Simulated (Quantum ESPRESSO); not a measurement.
# Pt(100) under a row of overlayers, part 3 of 11

Wanted: work-function changes of Pt(100) along a row of adsorbates.

Quantum ESPRESSO 7.5; plane-wave DFT, PBE, GBRV ultrasoft pseudopotentials.

So far. Step 4 (Ground state, clean face): Inside the slab this potential holds the local part of the pseudopotentials, which can be repulsive at the nuclei; only its value in the vacuum has a meaning of its own. Step 5 (Projections on atomic orbitals, clean face): The atomic orbitals miss 0.1 % of the occupied states; for empty states the projections can miss much more.

## (6) Relaxing the ions, Ge overlayer

System of this step: Pt(100), 5 layers, one monolayer of Ge on hollow sites. The cell holds 6 atoms: 5 Pt and 1 Ge. Cell: a = 2.772 Å, b = 2.772 Å, c = 26.840 Å, α = 90.0°, β = 90.0°, γ = 90.0°. It derives from Pt. Vacuum lies along c.

File Ge.relax.in:

```
&control
  prefix = 'Ge.relax'
  outdir = './out'
  pseudo_dir = './pseudo'
  nstep = 40
  forc_conv_thr = 0.001
  calculation = 'relax'
/
&system
  ibrav = 0
  nat = 6
  ntyp = 2
  ecutwfc = 40
  ecutrho = 200
  occupations = 'smearing'
  smearing = 'mv'
  degauss = 0.02
/
&electrons
  conv_thr = 1e-07
  mixing_beta = 0.4
  electron_maxstep = 120
  mixing_mode = 'local-TF'
/
&ions
/
ATOMIC_SPECIES
  Pt  195.0840  pt_pbe_v1.4.uspp.F.UPF
  Ge  72.6300  ge_pbe_v1.4.uspp.F.UPF
CELL_PARAMETERS angstrom
  2.77185858225127 0.00000000000000 0.00000000000000
  0.00000000000000 2.77185858225127 0.00000000000000
  0.00000000000000 0.00000000000000 26.84000000000000
ATOMIC_POSITIONS crystal
  Pt  0.000000000000 0.000000000000 0.309239940387 0 0 0
  Pt  0.500000000000 0.500000000000 0.382265275708 0 0 0
  Pt  0.000000000000 0.000000000000 0.455290611028 0 0 0
  Pt  0.500000000000 0.500000000000 0.528315946349
  Pt  0.000000000000 0.000000000000 0.601341281669
  Ge  0.500000000000 0.500000000000 0.662698029360
K_POINTS automatic
  10 10 1 0 0 0
```

Command:

```bash
OMP_NUM_THREADS=1 mpirun -n 4 pw.x -nk 4 -in Ge.relax.in > Ge.relax.out
```

The program printed:

```text
[banner, memory and clock lines left out]
Program PWSCF v.7.5 starts
[...]
Message from routine setup:
[...]
number of electrons       =        94.00
     number of Kohn-Sham states=           56
     kinetic-energy cutoff     =      40.0000  Ry
     charge density cutoff     =     200.0000  Ry
[...]
number of k points=    21  Marzari-Vanderbilt smearing, width (Ry)=  0.0200
[...]
Dense  grid:    66601 G-vectors     FFT dimensions: (  24,  24, 240)
[...]
negative rho (up, down):  9.582E-01 0.000E+00
     Starting wfcs are   69 randomized atomic wfcs
[...]
negative rho (up, down):  9.894E-01 0.000E+00
[...]
estimated scf accuracy    <     580.74759982 Ry
[...]
negative rho (up, down):  1.011E+00 0.000E+00
[...]
estimated scf accuracy    <     199.38368484 Ry
[...]
negative rho (up, down):  1.012E+00 0.000E+00
[...]
estimated scf accuracy    <      16.36619639 Ry
[...]
negative rho (up, down):  1.010E+00 0.000E+00
[...]
estimated scf accuracy    <       6.17218469 Ry
[...]
negative rho (up, down):  9.928E-01 0.000E+00
[...]
estimated scf accuracy    <       0.73147580 Ry
[...]
negative rho (up, down):  9.641E-01 0.000E+00
[...]
estimated scf accuracy    <       0.37775851 Ry
[...]
negative rho (up, down):  9.324E-01 0.000E+00
[...]
estimated scf accuracy    <       2.44387009 Ry
[...]
negative rho (up, down):  9.222E-01 0.000E+00
[...]
estimated scf accuracy    <       0.30479885 Ry
[...]
negative rho (up, down):  9.040E-01 0.000E+00
[...]
estimated scf accuracy    <       0.18667070 Ry
[...]
negative rho (up, down):  9.045E-01 0.000E+00
[...]
estimated scf accuracy    <       0.05512174 Ry
[...]
negative rho (up, down):  9.062E-01 0.000E+00
[...]
estimated scf accuracy    <       0.02995943 Ry
[...]
negative rho (up, down):  9.240E-01 0.000E+00
[...]
estimated scf accuracy    <       0.02144526 Ry
[...]
negative rho (up, down):  9.261E-01 0.000E+00
[...]
estimated scf accuracy    <       0.07278897 Ry
[...]
negative rho (up, down):  9.288E-01 0.000E+00
[...]
estimated scf accuracy    <       0.02631459 Ry
[...]
negative rho (up, down):  9.299E-01 0.000E+00
[...]
estimated scf accuracy    <       0.04600166 Ry
[...]
negative rho (up, down):  9.191E-01 0.000E+00
[...]
estimated scf accuracy    <       0.00680254 Ry
[...]
negative rho (up, down):  9.082E-01 0.000E+00
[...]
estimated scf accuracy    <       0.00395835 Ry
[...]
negative rho (up, down):  9.013E-01 0.000E+00
[...]
estimated scf accuracy    <       0.00047874 Ry
[...]
negative rho (up, down):  8.977E-01 0.000E+00
[...]
estimated scf accuracy    <       0.00019182 Ry
[...]
negative rho (up, down):  8.964E-01 0.000E+00
[...]
estimated scf accuracy    <       0.00010554 Ry
[...]
negative rho (up, down):  8.962E-01 0.000E+00
[...]
estimated scf accuracy    <       0.00003216 Ry
[...]
negative rho (up, down):  8.958E-01 0.000E+00
[...]
estimated scf accuracy    <       0.00001095 Ry
[...]
negative rho (up, down):  8.960E-01 0.000E+00
[...]
estimated scf accuracy    <       0.00000354 Ry
[...]
negative rho (up, down):  8.958E-01 0.000E+00
[...]
estimated scf accuracy    <       0.00000141 Ry
[...]
negative rho (up, down):  8.958E-01 0.000E+00
[...]
estimated scf accuracy    <       0.00000019 Ry
[...]
negative rho (up, down):  8.958E-01 0.000E+00
[...]
the Fermi energy is     6.2621 ev
!    total energy              =   -1267.03913306 Ry
     estimated scf accuracy    <       0.00000003 Ry
     smearing contrib. (-TS)   =      -0.00209097 Ry
     internal energy E=F+TS    =   -1267.03704209 Ry
[...]
one-electron contribution =  -11689.71547193 Ry
     hartree contribution      =    5881.98391441 Ry
     xc contribution           =    -343.03091618 Ry
     ewald contribution        =    4883.72543162 Ry
     convergence has been achieved in  26 iterations
     negative rho (up, down):  8.958E-01 0.000E+00
[...]
Total force =     0.077188     Total SCF correction =     0.001017
[...]
negative rho (up, down):  8.957E-01 0.000E+00
[...]
negative rho (up, down):  8.960E-01 0.000E+00
[...]
estimated scf accuracy    <       0.12919060 Ry
[...]
negative rho (up, down):  8.959E-01 0.000E+00
[...]
estimated scf accuracy    <       0.00700845 Ry
[...]
negative rho (up, down):  8.956E-01 0.000E+00
[...]
estimated scf accuracy    <       0.00645443 Ry
[...]
negative rho (up, down):  8.954E-01 0.000E+00
[...]
estimated scf accuracy    <       0.00106585 Ry
[...]
negative rho (up, down):  8.952E-01 0.000E+00
[...]
estimated scf accuracy    <       0.00004552 Ry
[...]
negative rho (up, down):  8.952E-01 0.000E+00
[...]
estimated scf accuracy    <       0.00001221 Ry
[...]
negative rho (up, down):  8.954E-01 0.000E+00
[...]
estimated scf accuracy    <       0.00000807 Ry
[...]
negative rho (up, down):  8.954E-01 0.000E+00
[...]
estimated scf accuracy    <       0.00000164 Ry
[...]
negative rho (up, down):  8.954E-01 0.000E+00
[...]
estimated scf accuracy    <       0.00000075 Ry
[...]
negative rho (up, down):  8.954E-01 0.000E+00
[...]
estimated scf accuracy    <       0.00000032 Ry
[...]
negative rho (up, down):  8.955E-01 0.000E+00
[...]
estimated scf accuracy    <       0.00000022 Ry
[...]
negative rho (up, down):  8.955E-01 0.000E+00
[...]
the Fermi energy is     6.2941 ev
!    total energy              =   -1267.04424340 Ry
     estimated scf accuracy    <       0.00000003 Ry
     smearing contrib. (-TS)   =      -0.00220496 Ry
     internal energy E=F+TS    =   -1267.04203843 Ry
[...]
one-electron contribution =  -11661.68302806 Ry
     hartree contribution      =    5868.07249800 Ry
     xc contribution           =    -343.00350603 Ry
     ewald contribution        =    4869.57199765 Ry
     convergence has been achieved in  12 iterations
     negative rho (up, down):  8.955E-01 0.000E+00
[...]
Total force =     0.055549     Total SCF correction =     0.000312
[...]
negative rho (up, down):  8.983E-01 0.000E+00
[...]
negative rho (up, down):  8.986E-01 0.000E+00
[...]
estimated scf accuracy    <       0.12284286 Ry
[...]
negative rho (up, down):  8.985E-01 0.000E+00
[...]
estimated scf accuracy    <       0.00509100 Ry
[...]
negative rho (up, down):  8.983E-01 0.000E+00
[...]
estimated scf accuracy    <       0.00588800 Ry
[...]
negative rho (up, down):  8.981E-01 0.000E+00
[...]
estimated scf accuracy    <       0.00107419 Ry
[...]
negative rho (up, down):  8.980E-01 0.000E+00
[...]
estimated scf accuracy    <       0.00003179 Ry
[...]
negative rho (up, down):  8.980E-01 0.000E+00
[...]
estimated scf accuracy    <       0.00000861 Ry
[...]
negative rho (up, down):  8.981E-01 0.000E+00
[...]
estimated scf accuracy    <       0.00000578 Ry
[...]
negative rho (up, down):  8.982E-01 0.000E+00
[...]
estimated scf accuracy    <       0.00000107 Ry
[...]
negative rho (up, down):  8.981E-01 0.000E+00
[...]
estimated scf accuracy    <       0.00000047 Ry
[...]
negative rho (up, down):  8.982E-01 0.000E+00
[...]
estimated scf accuracy    <       0.00000022 Ry
[...]
negative rho (up, down):  8.982E-01 0.000E+00
[...]
estimated scf accuracy    <       0.00000016 Ry
[...]
negative rho (up, down):  8.982E-01 0.000E+00
[...]
the Fermi energy is     6.3254 ev
!    total energy              =   -1267.04796956 Ry
     estimated scf accuracy    <       0.00000002 Ry
     smearing contrib. (-TS)   =      -0.00230092 Ry
     internal energy E=F+TS    =   -1267.04566864 Ry
[...]
one-electron contribution =  -11625.36310151 Ry
     hartree contribution      =    5850.01152852 Ry
     xc contribution           =    -342.97625434 Ry
     ewald contribution        =    4851.28215870 Ry
     convergence has been achieved in  12 iterations
     negative rho (up, down):  8.982E-01 0.000E+00
[...]
Total force =     0.036797     Total SCF correction =     0.000272
[...]
negative rho (up, down):  8.952E-01 0.000E+00
[...]
negative rho (up, down):  8.954E-01 0.000E+00
[...]
estimated scf accuracy    <       0.14129762 Ry
[...]
negative rho (up, down):  8.954E-01 0.000E+00
[...]
estimated scf accuracy    <       0.00582029 Ry
[...]
negative rho (up, down):  8.953E-01 0.000E+00
[...]
estimated scf accuracy    <       0.00616395 Ry
[...]
negative rho (up, down):  8.951E-01 0.000E+00
[...]
estimated scf accuracy    <       0.00123196 Ry
[...]
negative rho (up, down):  8.950E-01 0.000E+00
[...]
estimated scf accuracy    <       0.00002726 Ry
[...]
negative rho (up, down):  8.950E-01 0.000E+00
[...]
estimated scf accuracy    <       0.00000746 Ry
[...]
negative rho (up, down):  8.951E-01 0.000E+00
[...]
estimated scf accuracy    <       0.00000487 Ry
[...]
negative rho (up, down):  8.951E-01 0.000E+00
[...]
estimated scf accuracy    <       0.00000085 Ry
[...]
negative rho (up, down):  8.951E-01 0.000E+00
[...]
estimated scf accuracy    <       0.00000039 Ry
[...]
negative rho (up, down):  8.951E-01 0.000E+00
[...]
estimated scf accuracy    <       0.00000019 Ry
[...]
negative rho (up, down):  8.952E-01 0.000E+00
[...]
estimated scf accuracy    <       0.00000013 Ry
[...]
negative rho (up, down):  8.952E-01 0.000E+00
[...]
the Fermi energy is     6.3633 ev
!    total energy              =   -1267.05098443 Ry
     estimated scf accuracy    <       0.00000003 Ry
     smearing contrib. (-TS)   =      -0.00240182 Ry
     internal energy E=F+TS    =   -1267.04858261 Ry
[...]
one-electron contribution =  -11562.77805579 Ry
     hartree contribution      =    5818.85260731 Ry
     xc contribution           =    -342.93930701 Ry
     ewald contribution        =    4819.81617288 Ry
     convergence has been achieved in  12 iterations
     negative rho (up, down):  8.952E-01 0.000E+00
[...]
Total force =     0.022682     Total SCF correction =     0.000755
[...]
negative rho (up, down):  8.946E-01 0.000E+00
[...]
negative rho (up, down):  8.946E-01 0.000E+00
[...]
estimated scf accuracy    <       0.00877299 Ry
[...]
negative rho (up, down):  8.946E-01 0.000E+00
[...]
estimated scf accuracy    <       0.00160226 Ry
[...]
negative rho (up, down):  8.946E-01 0.000E+00
[...]
estimated scf accuracy    <       0.00009130 Ry
[...]
negative rho (up, down):  8.947E-01 0.000E+00
[...]
estimated scf accuracy    <       0.00002510 Ry
[...]
negative rho (up, down):  8.947E-01 0.000E+00
[...]
estimated scf accuracy    <       0.00000079 Ry
[...]
negative rho (up, down):  8.947E-01 0.000E+00
[...]
estimated scf accuracy    <       0.00000036 Ry
[...]
negative rho (up, down):  8.947E-01 0.000E+00
[...]
estimated scf accuracy    <       0.00000009 Ry
[...]
negative rho (up, down):  8.947E-01 0.000E+00
[...]
estimated scf accuracy    <       0.00000002 Ry
[...]
negative rho (up, down):  8.947E-01 0.000E+00
[...]
negative rho (up, down):  8.987E-01 0.000E+00
[...]
negative rho (up, down):  8.980E-01 0.000E+00
[...]
estimated scf accuracy    <       0.26457306 Ry
[...]
negative rho (up, down):  8.982E-01 0.000E+00
[...]
estimated scf accuracy    <       0.01066853 Ry
[...]
negative rho (up, down):  8.987E-01 0.000E+00
[...]
estimated scf accuracy    <       0.01112356 Ry
[...]
negative rho (up, down):  8.990E-01 0.000E+00
[...]
estimated scf accuracy    <       0.00069913 Ry
[...]
negative rho (up, down):  8.992E-01 0.000E+00
[...]
estimated scf accuracy    <       0.00012943 Ry
[...]
negative rho (up, down):  8.993E-01 0.000E+00
[...]
estimated scf accuracy    <       0.00002410 Ry
[...]
negative rho (up, down):  8.990E-01 0.000E+00
[...]
estimated scf accuracy    <       0.00001294 Ry
[...]
negative rho (up, down):  8.989E-01 0.000E+00
[...]
estimated scf accuracy    <       0.00000264 Ry
[...]
negative rho (up, down):  8.989E-01 0.000E+00
[...]
estimated scf accuracy    <       0.00000177 Ry
[...]
negative rho (up, down):  8.989E-01 0.000E+00
[...]
estimated scf accuracy    <       0.00000044 Ry
[...]
negative rho (up, down):  8.988E-01 0.000E+00
[...]
estimated scf accuracy    <       0.00000028 Ry
[...]
negative rho (up, down):  8.987E-01 0.000E+00
[...]
estimated scf accuracy    <       0.00000012 Ry
[...]
negative rho (up, down):  8.987E-01 0.000E+00
[...]
estimated scf accuracy    <       0.00000002 Ry
[...]
negative rho (up, down):  8.987E-01 0.000E+00
[...]
the Fermi energy is     6.4081 ev
!    total energy              =   -1267.05459772 Ry
     estimated scf accuracy    <          4.8E-09 Ry
     smearing contrib. (-TS)   =      -0.00248835 Ry
     internal energy E=F+TS    =   -1267.05210938 Ry
[...]
one-electron contribution =  -11350.37421498 Ry
     hartree contribution      =    5712.86949790 Ry
     xc contribution           =    -342.85707415 Ry
     ewald contribution        =    4713.30968186 Ry
     convergence has been achieved in  14 iterations
     negative rho (up, down):  8.987E-01 0.000E+00
[...]
Total force =     0.026659     Total SCF correction =     0.000140
[...]
```

Run time: 12 min. Hardware: 4 MPI ranks of Arm Neoverse V1, shared host; peak memory 0.65 GiB; 46 min of CPU time.

Relaxation path:

```csv
step,energy less that of the first step (eV),largest force (eV/Å)
1,0.0000,1.7674
2,-0.0695,1.3158
3,-0.1202,0.9001
4,-0.1612,0.4224
5,-0.1779,0.4523
6,-0.1923,0.4973
7,-0.2104,0.4981
8,-0.2368,0.3749
9,-0.2535,0.2179
10,-0.2584,0.0992
11,-0.2592,0.0161
```

The atoms that moved most (Å):

```csv
atom,dx,dy,dz,length
Ge6,0.000,0.000,0.401,0.401
Pt5,0.000,0.000,0.211,0.211
Pt4,0.000,0.000,0.068,0.068
```

Final coordinates:

```xyz
6
Lattice="2.7719 0.0000 0.0000 0.0000 2.7719 0.0000 0.0000 0.0000 26.8400" Properties=species:S:1:pos:R:3
Pt    0.0000    0.0000    8.3000
Pt    1.3859    1.3859   10.2600
Pt    0.0000    0.0000   12.2200
Pt    1.3859    1.3859   14.2479
Pt    0.0000    0.0000   16.3512
Ge    1.3859    1.3859   18.1876
```

The relaxation lowers the energy by 43 meV an atom. On the free atoms the largest force ends at 0.016 eV/Å.

Read from the output:

- free energy: -17239.2048 eV
- Fermi energy: 6.381 eV

(Part 3 of 11 ends here.)

[Logs are printed without paths, hosts, clocks, repeated set-up lines and the standing remarks that a program may print on its own settings, such as how far it seeks lower states.]

[Hosts, paths, dates, database ids (printed as entryN), source tags and the programs' standing remarks are cut or masked in the printed files.]

[Maps of the electrostatic potential energy from the unnamed code leave out the sawtooth potential of an applied field or a dipole correction, so their vacuum need not be flat; planar profiles and work functions include it.]
